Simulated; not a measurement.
# Metal on semiconductor: SiC/AlN/TiB2, part 2 of 5

Is SiC/AlN/TiB2 a contact for electrons or for holes? The semiconductor is SiC zinc blende(111), undoped, with its far face capped by hydrogen, and the metal is TiB2 AlB2(0001), with AlN zinc blende(111) between them (whole bilayers). After relaxation the nearest pair at the metal is B–Al at 2.63 Å, at a slant. The common net has a side of 3.097 Å, which strains the semiconductor by +0.0 %, the layer between by -0.5 % and the metal by +2.2 %, against typed lattice constants near PBE's. The first steps treat the bulk crystals alone.

PBE DFT, plane waves, PAW files (the session's first sound run).

So far. Step 2 (Layer spacing of the electrode, 6 atoms, electrode SiC …): Little changed from the start: no atom moved by 0.005 Å and no cell edge by 0.1 %.

**4. Relaxation**

System of this step: SiC/AlN/TiB2. The cell holds 21 atoms: 3 C, 3 Si, 3 N, 3 Al, 6 B, 2 Ti and 1 H. Cell: a = 3.097 Å, b = 3.097 Å, c = 36.755 Å, α = 90.0°, β = 90.0°, γ = 120.0°. Vacuum lies along c.

The bonds at the contact set its dipole, and with it the barrier heights, so the interface is relaxed first in a short slab. The dipole correction removes the field between the unlike outer faces.

The input, input.yaml:

```yaml
crystal:
  lattice:
    - [3.097, 0.0, 0.0]
    - [-1.5485, 2.6820806755, 0.0]
    - [0.0, 0.0, 36.7553790235]
  atoms:
    - { symbol: C, position: [0.0, 0.0, 0.2176552171] }
    - { symbol: Si, position: [0.33333333, 0.66666667, 0.2348558775] }
    - { symbol: C, position: [0.33333333, 0.66666667, 0.2864578586] }
    - { symbol: Si, position: [0.66666667, 0.33333333, 0.303658519] }
    - { symbol: C, position: [0.66666667, 0.33333333, 0.3552605001] }
    - { symbol: Si, position: [0.0, 0.0, 0.3724611605] }
    - { symbol: "N", position: [0.0, 0.0, 0.4233380675] }
    - { symbol: Al, position: [0.33333333, 0.66666667, 0.4406722451] }
    - { symbol: "N", position: [0.33333333, 0.66666667, 0.492674778] }
    - { symbol: Al, position: [0.66666667, 0.33333333, 0.5100089556] }
    - { symbol: "N", position: [0.66666667, 0.33333333, 0.5620114885] }
    - { symbol: Al, position: [0.0, 0.0, 0.5793456662] }
    - { symbol: B, position: [0.33333333, 0.66666667, 0.6093086519] }
    - { symbol: B, position: [0.66666667, 0.33333333, 0.6093086519] }
    - { symbol: Ti, position: [0.0, 0.0, 0.6525676847] }
    - { symbol: B, position: [0.33333333, 0.66666667, 0.6958267174] }
    - { symbol: B, position: [0.66666667, 0.33333333, 0.6958267174] }
    - { symbol: Ti, position: [0.0, 0.0, 0.7390857502] }
    - { symbol: B, position: [0.33333333, 0.66666667, 0.7823447829] }
    - { symbol: B, position: [0.66666667, 0.33333333, 0.7823447829] }
    - { symbol: H, position: [0.0, 0.0, 0.1877276247] }
kpoints:
  mp_grid: { grid: [8, 8, 1] }
scf:
  occupations: { method: fermi_dirac, width: 0.1 }
  max_iter: 150
hamiltonian:
  xc: pbe
efield:
  axis: 3
  dipole_correction: true
relax:
  f_tol: 0.04
  max_steps: 60
output:
  forces: true
```

Launch:

```bash
$ dft run input.yaml --threads 4 --pin off --max-ram 16384MiB --backend cpu --events-out ev --progress --plain --runs-dir out
```

Numbers of over 12 decimals in the logs are rounded to 6 here.

The log of the run:

```text
[...]
Crystal: 21 atoms, lattice volume = 305.305 Å³
Basis set: ecut = 420 eV, 5919 PW (Γ), exchange–correlation on 48×48×500 points (8 copies of the dense FFT grid, shifted against one another)
Bands: 67, of which v1, the nominal top of the filled ones, is band 46 counted from 1 (45 counted from 0)
Symmetry: 6 space group operations
[...]
k-points: 10 of 64 (time reversal used)
[...]
SCF iter   1: F=—  HF=-11385.610963 eV  |F-HF|=—  |Δ(HF+E_count)|=         —  Δρ=7.44e-3  dr2=1.01e1  ethr=1.77e-3  p=-0.123 e·Å  D=-7.32e-2 V/Å  ΔV_dip=2.69 eV  dr2_dipole=5.93e0  V_vac-E_F(+/−)=5.87/3.18 eV  ⟨swp⟩=13.4  Hψ=4618  notcnv=0  defer=22
efield: sawtooth ramp at fractional position 0.9350 (placed from the atoms, in the widest stretch of the axis that holds none; the zero of the levels goes with the place), width 0.1000; the density the first Hamiltonian is built on has a dipole p = -0.123 e·Å; the dipole correction subtracts the counter field D = -7.32e-2 V/Å, which shifts the + side's vacuum level by +2.69 eV against the − side's; the planar-averaged density in the ramp window peaks in size at 7.6e-5 e/Å³
[...]
SCF iter   2: F=—  HF=-11640.383113 eV  |F-HF|=—  |Δ(HF+E_count)|=    2.55e2  Δρ=2.88e-1  dr2=4.70e4  ethr=1.77e-3  p=-1.028 e·Å  D=-6.09e-1 V/Å  ΔV_dip=22.39 eV  dr2_dipole=5.42e4  V_vac-E_F(+/−)=15.81/-6.58 eV  ⟨swp⟩=32.5  Hψ=11496  notcnv=0  defer=90  recentre
[...]
SCF iter  16: F=-11385.209894 eV  HF=-11385.209912 eV  |F-HF|=1.75e-5  |Δ(HF+E_count)|=   8.14e-7  Δρ=1.17e-5  dr2=9.50e-6  ethr=4.40e-8  p=-0.183 e·Å  D=-1.08e-1 V/Å  ΔV_dip=3.99 eV  dr2_dipole=8.64e-6  V_vac-E_F(+/−)=6.17/2.18 eV  ⟨swp⟩=5.0  Hψ=2041  notcnv=0
SCF 1 converged in 16 iterations: F = -11385.209894 eV  dr2 = 9.50e-6
[...]
relax step   1: F+E_penalty+E_count = -11385.20989432 eV  Δ(F+E_penalty+E_count) = +0.000e0 eV  max|allowed force component| = 5.685e0 eV/Å  Δτ_max = 0.0000 Å  (16 SCF iters, dr2 threshold 4.00e-5 eV, accepted)
[...]
SCF iter   1: F=—  HF=-11386.838126 eV  |F-HF|=—  |Δ(HF+E_count)|=         —  Δρ=1.31e-2  dr2=3.33e0  ethr=3.10e-3  p=-0.183 e·Å  D=-1.08e-1 V/Å  ΔV_dip=3.99 eV  dr2_dipole=8.49e-2  V_vac-E_F(+/−)=6.11/2.13 eV  ⟨swp⟩=9.4  Hψ=3187  notcnv=0  defer=46
efield: sawtooth ramp at fractional position 0.9350 (handed on by an earlier solve), width 0.1000; the density the first Hamiltonian is built on has a dipole p = -0.183 e·Å; the dipole correction subtracts the counter field D = -1.08e-1 V/Å, which shifts the + side's vacuum level by +3.99 eV against the − side's; the planar-averaged density in the ramp window peaks in size at 8.8e-6 e/Å³
[...]
SCF iter   2: F=—  HF=-11386.686059 eV  |F-HF|=—  |Δ(HF+E_count)|=   1.52e-1  Δρ=7.60e-3  dr2=4.00e-1  ethr=3.10e-3  p=-0.206 e·Å  D=-1.22e-1 V/Å  ΔV_dip=4.48 eV  dr2_dipole=4.14e-2  V_vac-E_F(+/−)=6.07/1.60 eV  ⟨swp⟩=3.3  Hψ=1254  notcnv=0  defer=56
[...]
SCF iter   7: F=-11386.586858 eV  HF=-11386.586873 eV  |F-HF|=1.53e-5  |Δ(HF+E_count)|=   1.02e-5  Δρ=5.18e-5  dr2=1.93e-5  ethr=1.10e-7  p=-0.184 e·Å  D=-1.09e-1 V/Å  ΔV_dip=4.01 eV  dr2_dipole=2.61e-6  V_vac-E_F(+/−)=6.01/2.00 eV  ⟨swp⟩=3.4  Hψ=2529  notcnv=0
SCF 2 converged in 7 iterations: F = -11386.586858 eV  dr2 = 1.93e-5
relax step   2: F+E_penalty+E_count = -11386.58685797 eV  Δ(F+E_penalty+E_count) = -1.377e0 eV  max|allowed force component| = 2.515e0 eV/Å  Δτ_max = 0.1690 Å  (7 SCF iters, dr2 threshold 1.00e-4 eV, accepted)
[...]
SCF iter   8: F=-11387.436770 eV  HF=-11387.436782 eV  |F-HF|=1.18e-5  |Δ(HF+E_count)|=   8.82e-7  Δρ=2.43e-5  dr2=9.14e-6  ethr=1.10e-7  p=-0.182 e·Å  D=-1.08e-1 V/Å  ΔV_dip=3.95 eV  dr2_dipole=4.28e-6  V_vac-E_F(+/−)=5.93/1.98 eV  ⟨swp⟩=3.4  Hψ=2283  notcnv=0
SCF 3 converged in 8 iterations: F = -11387.436770 eV  dr2 = 9.14e-6
relax step   3: F+E_penalty+E_count = -11387.43677032 eV  Δ(F+E_penalty+E_count) = -8.499e-1 eV  max|allowed force component| = 2.910e0 eV/Å  Δτ_max = 0.2000 Å  (8 SCF iters, dr2 threshold 1.00e-4 eV, accepted)
[...]
relax step   4: F+E_penalty+E_count = -11388.23505606 eV  Δ(F+E_penalty+E_count) = -7.983e-1 eV  max|allowed force component| = 1.232e0 eV/Å  Δτ_max = 0.1947 Å  (6 SCF iters, dr2 threshold 1.00e-4 eV, accepted)
[...]
relax step   5: F+E_penalty+E_count = -11388.51518180 eV  Δ(F+E_penalty+E_count) = -2.801e-1 eV  max|allowed force component| = 5.413e-1 eV/Å  Δτ_max = 0.2000 Å  (11 SCF iters, dr2 threshold 1.00e-4 eV, accepted)
[...]
relax step   6: F+E_penalty+E_count = -11388.58384824 eV  Δ(F+E_penalty+E_count) = -6.867e-2 eV  max|allowed force component| = 3.673e-1 eV/Å  Δτ_max = 0.1299 Å  (9 SCF iters, dr2 threshold 5.25e-5 eV, accepted)
[...]
relax step   7: F+E_penalty+E_count = -11388.58856757 eV  Δ(F+E_penalty+E_count) = -4.719e-3 eV  max|allowed force component| = 7.377e-2 eV/Å  Δτ_max = 0.0173 Å  (6 SCF iters, dr2 threshold 2.60e-5 eV, accepted)
SCF iter   1: F=—  HF=-11388.589387 eV  |F-HF|=—  |Δ(HF+E_count)|=         —  Δρ=3.96e-4  dr2=2.02e-3  ethr=5.62e-5  p=-0.178 e·Å  D=-1.05e-1 V/Å  ΔV_dip=3.88 eV  dr2_dipole=8.12e-6  V_vac-E_F(+/−)=5.89/2.02 eV  ⟨swp⟩=2.1  Hψ=952  notcnv=0  defer=82
[...]
SCF iter   8: F=-11388.589029 eV  HF=-11388.589029 eV  |F-HF|=1.31e-8  |Δ(HF+E_count)|=   3.30e-8  Δρ=1.23e-6  dr2=6.47e-9  ethr=1.10e-10  p=-0.178 e·Å  D=-1.06e-1 V/Å  ΔV_dip=3.88 eV  dr2_dipole=4.56e-9  V_vac-E_F(+/−)=5.89/2.01 eV  ⟨swp⟩=5.0  Hψ=2070  notcnv=0
SCF 8 converged in 8 iterations: F = -11388.589029 eV  dr2 = 6.47e-9
relax step   8: F+E_penalty+E_count = -11388.58902942 eV  Δ(F+E_penalty+E_count) = -4.619e-4 eV  max|allowed force component| = 2.030e-2 eV/Å  Δτ_max = 0.0046 Å  (8 SCF iters, accepted)
NSCF: frozen V_eff on 10 k-points
the band table was solved once a step of the walk had ended and its energy, with any forces and stress, was formed, with the checks that follow a solve (4557 applications of the Hamiltonian). They found nothing against the state; the energy, forces and stress were not computed again (output.eigenvalues in the input reference)
SCF converged after 8 iterations
Free energy (F): -11388.589029 eV
[...]
Internal energy: -11388.467873 eV  (E = F + TS)
E sigma→0 (E₀):  -11388.528451 eV
Entropy (-TS):   -0.121156 eV (-5.769 meV/atom)
Fermi energy:    5.965635 eV
Dipole field:    D = -0.105642 V/Å  (p = -0.178242 e·Å, saw-weighted, corrected)
Work function:   Φ+ = 5.8925 eV   Φ− = 2.0096 eV
Levels:          The Fermi level and band energies are counted from a zero that moves with the ramp; work functions are not
[...]
--- Forces (eV/Å), atoms counted from 1 ---
  atom   1  C     -0.00000000     0.00000000    -0.00444596
  atom   2  Si     0.00000000    -0.00000000     0.00179118
  atom   3  C     -0.00000000     0.00000000     0.00006778
  atom   4  Si     0.00000000    -0.00000000    -0.00107872
  atom   5  C     -0.00000000     0.00000000    -0.00476317
  atom   6  Si     0.00000000    -0.00000000     0.01634109
  atom   7  N     -0.00000000     0.00000000    -0.01819667
  atom   8  Al     0.00000000    -0.00000000     0.01521603
  atom   9  N     -0.00000000     0.00000000    -0.01724125
  atom  10  Al     0.00000000    -0.00000000     0.01378467
  atom  11  N     -0.00000000     0.00000000     0.00233811
  atom  12  Al     0.00000000    -0.00000000    -0.01568566
  atom  13  B     -0.00000000     0.00000000     0.02029913
  atom  14  B      0.00000000    -0.00000000    -0.00028278
  atom  15  Ti     0.00000000    -0.00000000    -0.01120529
  atom  16  B     -0.00000000     0.00000000    -0.00064892
  atom  17  B      0.00000000    -0.00000000     0.00264055
  atom  18  Ti     0.00000000    -0.00000000    -0.00040352
  atom  19  B     -0.00000000     0.00000000     0.00025574
  atom  20  B      0.00000000    -0.00000000    -0.00000486
  atom  21  H      0.00000000    -0.00000000     0.00123127
  max |Σ_I F_I| component: 8.74e-6 eV/Å
--- Band table (eV; the first three rows and the last of 10) ---
  k-point 0: bands = [... 42 lower, 5.9624, 5.9624, 6.0134, 6.1986, 6.1986, 7.1968, 7.1968, 7.2484, ... 17 higher]
  k-point 1: bands = [... 42 lower, 4.5238, 4.7559, 5.9060, 6.8249, 7.0370, 7.3568, 7.5315, 7.6571, ... 17 higher]
  k-point 2: bands = [... 42 lower, 4.0521, 4.1726, 5.2577, 6.0754, 7.3767, 7.4292, 7.4924, 8.0433, ... 17 higher]
  k-point 9: bands = [... 42 lower, 3.5725, 4.6361, 5.2993, 6.0158, 6.5598, 7.5831, 7.9328, 8.4214, ... 17 higher]
--- Relaxed structure (8 steps of the walk, 8 accepted, 0 SCFs on fresh bases) ---
  F+E_penalty+E_count = -11388.58902942 eV   max|allowed force component| = 2.030e-2 eV/Å
  atoms:
    - { symbol: C, position: [0, 0, 0.209598] }
    - { symbol: Si, position: [0.333333, 0.666667, 0.225768] }
    - { symbol: C, position: [0.333333, 0.666667, 0.277397] }
    - { symbol: Si, position: [0.666667, 0.333333, 0.294314] }
    - { symbol: C, position: [0.666667, 0.333333, 0.346241] }
    - { symbol: Si, position: [0, 0, 0.362574] }
    - { symbol: N, position: [0, 0, 0.411480] }
    - { symbol: Al, position: [0.333333, 0.666667, 0.430634] }
    - { symbol: N, position: [0.333333, 0.666667, 0.480976] }
    - { symbol: Al, position: [0.666667, 0.333333, 0.500214] }
    - { symbol: N, position: [0.666667, 0.333333, 0.550697] }
    - { symbol: Al, position: [0, 0, 0.571749] }
    - { symbol: B, position: [0.333333, 0.666667, 0.624399] }
    - { symbol: B, position: [0.666667, 0.333333, 0.625910] }
    - { symbol: Ti, position: [0, 0, 0.668333] }
    - { symbol: B, position: [0.333333, 0.666667, 0.711779] }
    - { symbol: B, position: [0.666667, 0.333333, 0.711720] }
    - { symbol: Ti, position: [0, 0, 0.756422] }
    - { symbol: B, position: [0.333333, 0.666667, 0.796524] }
    - { symbol: B, position: [0.666667, 0.333333, 0.796507] }
    - { symbol: H, position: [0, 0, 0.179506] }
```

Run time: 60 s. Hardware: 4 threads of Arm Neoverse V1, shared host; peak memory 0.89 GiB; 3.8 min of CPU time.

This run has no spin polarisation although its electron count is odd.

The steps of the relaxation:

| step | energy less that of the first step (eV) | largest force component (eV/Å) |
| --- | --- | --- |
| 1 | 0.0000 | 5.6853 |
| 2 | -1.3770 | 2.5150 |
| 3 | -2.2269 | 2.9102 |
| 4 | -3.0252 | 1.2322 |
| 5 | -3.3053 | 0.5413 |
| 6 | -3.3740 | 0.3673 |
| 7 | -3.3787 | 0.0738 |
| 8 | -3.3791 | 0.0203 |

The run keeps the 6 symmetry operations that it works with, so distortions that break them were not tested.

The atoms that moved most (Å):

| atom | dx | dy | dz | length |
| --- | --- | --- | --- | --- |
| Ti18 | 0.000 | 0.000 | 0.637 | 0.637 |
| B14 | 0.000 | 0.000 | 0.610 | 0.610 |
| B16 | 0.000 | 0.000 | 0.586 | 0.586 |
| B17 | 0.000 | 0.000 | 0.584 | 0.584 |
| Ti15 | 0.000 | 0.000 | 0.579 | 0.579 |
| B13 | 0.000 | 0.000 | 0.555 | 0.555 |
| B19 | 0.000 | 0.000 | 0.521 | 0.521 |
| B20 | 0.000 | 0.000 | 0.521 | 0.521 |

Numbers from this step:

```
free energy  : -11388.5890 eV
Fermi energy : 5.966 eV
```

The largest force component on a free atom ends at 0.020 eV/Å. At one or more of this run's solves the program warned of density in the dipole ramp over its bound, where dipole, forces and levels can be off.

[end of part 2 of 5]

[Logs are printed without paths, hosts, clocks, repeated set-up lines and the standing remarks that a program may print on its own settings, such as how far it seeks lower states.]

[Hosts, paths, dates, database ids (printed as entryN), source tags and the programs' standing remarks are cut or masked in the printed files.]
